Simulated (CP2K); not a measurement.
# Inner-shell spectrum of hydroxyethylene, part 3 of 3

Where do the core excitations of hydroxyethylene lie (C K and O K edges), and which settings decide that?

CP2K 2026.2; core excitations of hydroxyethylene by linear-response TDDFT with core-valence separation.

So far. Step 8 (Another functional, O K edge): Against PBEh(45%) in aug-cc-pVTZ, the leading line moves by -19.59 eV, to 510.64 eV; the strength of O3's goes from 0.0176 to 0.0031, so the two may not be the same state. The next line of O3 over the strength cut lies 0.30 eV higher, against 0.82. Step 9 (GW2X on another functional, C K edge): Against PBEh(45%) in aug-cc-pVTZ, the leading lines move by +4.18 eV (C1, to 285.10) and +4.29 eV (C2, to 286.72).

**10. Another basis, O K edge**

Level of this step: core excitations by linear-response TDDFT with core-valence separation, all-electron GAPW, PBEh(45%) (CP2K).

Changed: basis from aug-cc-pVTZ to 6-31G*.

File run.inp:

```
&GLOBAL
  PROJECT mol
  RUN_TYPE ENERGY
  PRINT_LEVEL LOW
  PREFERRED_DIAG_LIBRARY SCALAPACK
&END GLOBAL
&FORCE_EVAL
  &DFT
    BASIS_SET_FILE_NAME EMSL_BASIS_SETS
    POTENTIAL_FILE_NAME POTENTIAL
    AUTO_BASIS RI_XAS MEDIUM
    CHARGE 0
    &MGRID
      CUTOFF 300
      REL_CUTOFF 50
      NGRIDS 5
    &END MGRID
    &QS
      METHOD GAPW
    &END QS
    &POISSON
      PERIODIC NONE
      PSOLVER WAVELET
    &END POISSON
    &SCF
      SCF_GUESS ATOMIC
      EPS_SCF 1.0E-07
      MAX_SCF 60
    &END SCF
    &XC
      &XC_FUNCTIONAL
        &HYB_GGA_XC_PBEH
          _BETA 0.45
        &END HYB_GGA_XC_PBEH
      &END XC_FUNCTIONAL
      &HF
        FRACTION 0.45
        &MEMORY
          MAX_MEMORY 4800
        &END MEMORY
      &END HF
    &END XC
    &XAS_TDP
      &DONOR_STATES
        DEFINE_EXCITED BY_INDEX
        ATOM_LIST 3
        STATE_TYPES 1s
        N_SEARCH 3
        LOCALIZE
      &END DONOR_STATES
      TAMM_DANCOFF T
      N_EXCITED 30
      GRID O 150 200
      &KERNEL
        RI_REGION 3
        &XC_FUNCTIONAL
          &HYB_GGA_XC_PBEH
            _BETA 0.45
          &END HYB_GGA_XC_PBEH
        &END XC_FUNCTIONAL
        &EXACT_EXCHANGE
          FRACTION 0.45
        &END EXACT_EXCHANGE
      &END KERNEL
    &END XAS_TDP
    &LOCALIZE
    &END LOCALIZE
  &END DFT
  &SUBSYS
    &CELL
      ABC 12 12 12
      PERIODIC NONE
    &END CELL
    &TOPOLOGY
      &CENTER_COORDINATES
      &END CENTER_COORDINATES
    &END TOPOLOGY
    &COORD
      C     1.026564    0.116810   -0.171827
      C    -0.224348   -0.130122    0.226580
      O    -1.323885    0.259078   -0.512997
      H     1.237941    0.640072   -1.102960
      H     1.857164   -0.212703    0.446253
      H    -0.446083   -0.655265    1.158956
      H    -2.127352   -0.017870   -0.044005
    &END COORD
    &KIND C
      BASIS_SET 6-31G*
      POTENTIAL ALL
    &END KIND
    &KIND O
      BASIS_SET 6-31G*
      POTENTIAL ALL
    &END KIND
    &KIND H
      BASIS_SET 6-31G*
      POTENTIAL ALL
    &END KIND
  &END SUBSYS
&END FORCE_EVAL
```

Run with:

```bash
OMP_NUM_THREADS=2 cp2k.psmp -i run.inp -o run.out
```

Numbers of over 12 decimals in the logs are rounded to 6 here.

Output:

```text
 [... SCF ...]
 Total energy:                                              -153.627935
 [...]
  # Start of calculations for donor state of type 1s for atom   3 of kind O
    The following localized MO(s) have been associated with the donor state(s)
    based on the overlap with the components of a minimal STO basis:
                                             Spin   MO index     overlap(sum)
                                                1          1          0.99869
    The next best overlap for spin 1 is 0.00000 for MO with index    1
    Mulliken population analysis retricted to the associated MO(s) yields:
                                                  Spin  MO index     charge
                                                     1         1      0.999
    Calculations done:
    First singlet XAS excitation energy (eV):                531.001904
  !===========================================================================!
  !     End of TDDFPT driven X-rays absorption spectroscopy calculations      !
  !===========================================================================!
 ENERGY| Total FORCE_EVAL ( QS ) energy [hartree]           -153.627935
```

Wall time 27 s (2 threads of Arm Neoverse V1, shared host); peak memory 1 GiB; 40 s of CPU time.

Against PBEh(45%) in aug-cc-pVTZ, the leading line moves by +0.77 eV, to 531.00 eV; the strength of O3's goes from 0.0176 to 0.0260. The next line of O3 over the strength cut lies 0.60 eV higher, against 0.82.

| atom | energy (eV) | states | strength, one atom |
| --- | --- | --- | --- |
| O3 (bonded to C and H) | 531.00 | 1 | 0.0260 |
|  | 531.60 | 1 | 0.0117 |
|  | 533.72 | 1 | 0.0430 |
|  | 535.59 | 1 | 0.0068 |

**11. Another basis, C K edge**

Changed: basis from aug-cc-pVTZ to pc-1.

File run.inp:

```
&GLOBAL
  PROJECT mol
  RUN_TYPE ENERGY
  PRINT_LEVEL LOW
  PREFERRED_DIAG_LIBRARY SCALAPACK
&END GLOBAL
&FORCE_EVAL
  &DFT
    BASIS_SET_FILE_NAME EMSL_BASIS_SETS
    POTENTIAL_FILE_NAME POTENTIAL
    AUTO_BASIS RI_XAS MEDIUM
    CHARGE 0
    &MGRID
      CUTOFF 300
      REL_CUTOFF 50
      NGRIDS 5
    &END MGRID
    &QS
      METHOD GAPW
    &END QS
    &POISSON
      PERIODIC NONE
      PSOLVER WAVELET
    &END POISSON
    &SCF
      SCF_GUESS ATOMIC
      EPS_SCF 1.0E-07
      MAX_SCF 60
    &END SCF
    &XC
      &XC_FUNCTIONAL
        &HYB_GGA_XC_PBEH
          _BETA 0.45
        &END HYB_GGA_XC_PBEH
      &END XC_FUNCTIONAL
      &HF
        FRACTION 0.45
        &MEMORY
          MAX_MEMORY 4800
        &END MEMORY
      &END HF
    &END XC
    &XAS_TDP
      &DONOR_STATES
        DEFINE_EXCITED BY_INDEX
        ATOM_LIST 1 2
        STATE_TYPES 1s 1s
        N_SEARCH 3
        LOCALIZE
      &END DONOR_STATES
      TAMM_DANCOFF T
      N_EXCITED 30
      GRID C 150 200
      &KERNEL
        RI_REGION 3
        &XC_FUNCTIONAL
          &HYB_GGA_XC_PBEH
            _BETA 0.45
          &END HYB_GGA_XC_PBEH
        &END XC_FUNCTIONAL
        &EXACT_EXCHANGE
          FRACTION 0.45
        &END EXACT_EXCHANGE
      &END KERNEL
    &END XAS_TDP
    &LOCALIZE
    &END LOCALIZE
  &END DFT
  &SUBSYS
    &CELL
      ABC 12 12 12
      PERIODIC NONE
    &END CELL
    &TOPOLOGY
      &CENTER_COORDINATES
      &END CENTER_COORDINATES
    &END TOPOLOGY
    &COORD
      C     1.026564    0.116810   -0.171827
      C    -0.224348   -0.130122    0.226580
      O    -1.323885    0.259078   -0.512997
      H     1.237941    0.640072   -1.102960
      H     1.857164   -0.212703    0.446253
      H    -0.446083   -0.655265    1.158956
      H    -2.127352   -0.017870   -0.044005
    &END COORD
    &KIND C
      BASIS_SET pc-1
      POTENTIAL ALL
    &END KIND
    &KIND O
      BASIS_SET pc-1
      POTENTIAL ALL
    &END KIND
    &KIND H
      BASIS_SET pc-1
      POTENTIAL ALL
    &END KIND
  &END SUBSYS
&END FORCE_EVAL
```

Output:

```text
 [... SCF ...]
 Total energy:                                              -153.606801
 [...]
  # Start of calculations for donor state of type 1s for atom   1 of kind C
    The following localized MO(s) have been associated with the donor state(s)
    based on the overlap with the components of a minimal STO basis:
                                             Spin   MO index     overlap(sum)
                                                1          3          0.99847
[...]
Mulliken population analysis retricted to the associated MO(s) yields:
                                                  Spin  MO index     charge
                                                     1         2      0.999
    Calculations done:
    First singlet XAS excitation energy (eV):                282.525274
  !===========================================================================!
  !     End of TDDFPT driven X-rays absorption spectroscopy calculations      !
  !===========================================================================!
 ENERGY| Total FORCE_EVAL ( QS ) energy [hartree]           -153.606801
```

It took 30 s on 2 threads; peak memory 1 GiB.

Against PBEh(45%) in aug-cc-pVTZ, the leading lines move by +0.08 eV (C1, to 281.00) and +0.09 eV (C2, to 282.52). The next line of C1 over the strength cut lies 3.07 eV higher, against 2.34.

| atom | energy (eV) | states | strength, one atom |
| --- | --- | --- | --- |
| C1 (bonded to C and 2 H) | 281.00 | 1 | 0.0477 |
|  | 284.07 | 1 | 0.0142 |
|  | 284.69 | 1 | 0.0160 |
|  | 285.51 | 1 | 0.0192 |
| C2 (bonded to C, O and H) | 282.52 | 1 | 0.0650 |
|  | 285.24 | 1 | 0.0282 |
|  | 286.92 | 1 | 0.0163 |
|  | 288.15 | 1 | 0.0093 |

**12. The C K edge level by level**

| level | exact exchange (%) | C1 (eV) | C2 (eV) |
| --- | --- | --- | --- |
| PBEh(45%) | 45 | 280.92 | 282.43 |
| BHandHLYP | 50 | 282.89 | 284.36 |
| PBEh(45%) + GW2X | 45 | 285.61 | 287.27 |
| BHandHLYP + GW2X | 50 | 285.10 | 286.72 |

Leading lines.

**13. The O K edge level by level**

| level | exact exchange (%) | O3 (eV) |
| --- | --- | --- |
| PBE | 0 | 510.64 |
| PBEh(45%) | 45 | 530.23 |
| PBEh(45%) + GW2X | 45 | 533.78 |

Leading lines.

**14. Summary of results**

```
C 1s ionisation energy, PBEh(45%) + GW2X  : C1 289.96 and C2 292.24 eV
O 1s ionisation energy, PBEh(45%) + GW2X  : O3 537.15 eV
C K edge, leading lines, PBEh(45%) + GW2X : C1 285.61 eV and C2 287.27 eV
O K edge, leading lines, PBEh(45%) + GW2X : O3 533.78 eV
```

What this shows: With GW2X the ionisation energy of C1 follows the functional less (289.96 and 289.87 eV) than the term value does (4.35 and 4.77 eV). At the C K edge the leading line of C1 moves from 280.9 eV (PBEh(45%)) to 282.9 eV (BHandHLYP); with GW2X it lies at 285.6 eV (PBEh(45%)) and 285.1 eV (BHandHLYP). At PBEh(45%) + GW2X the leading lines run from C1 (bonded to C and 2 H) to C2 (bonded to C, O and H) over 1.66 eV. At the O K edge the leading line of O3 moves from 510.6 eV (PBE) to 530.2 eV (PBEh(45%)); with GW2X it lies at 533.8 eV (PBEh(45%)). Lines are vertical, at one geometry, with no vibrational structure. GW2X ionisation energies and lines can be off by 1 to 2 eV either way, and a good line position may hide errors that cancel. These values hold no scalar relativity, about 0.1 eV for C 1s. Rydberg lines, and the discretised continuum above threshold, depend on the basis and the box.

[Banner, clock and machine lines of the logs are left out without a mark of their own.]

[Logs are printed without paths, hosts, clocks, repeated set-up lines and the standing remarks that a program may print on its own settings, such as how far it seeks lower states.]

[Hosts, paths, dates, database ids (printed as entryN), source tags and the programs' standing remarks are cut or masked in the printed files.]
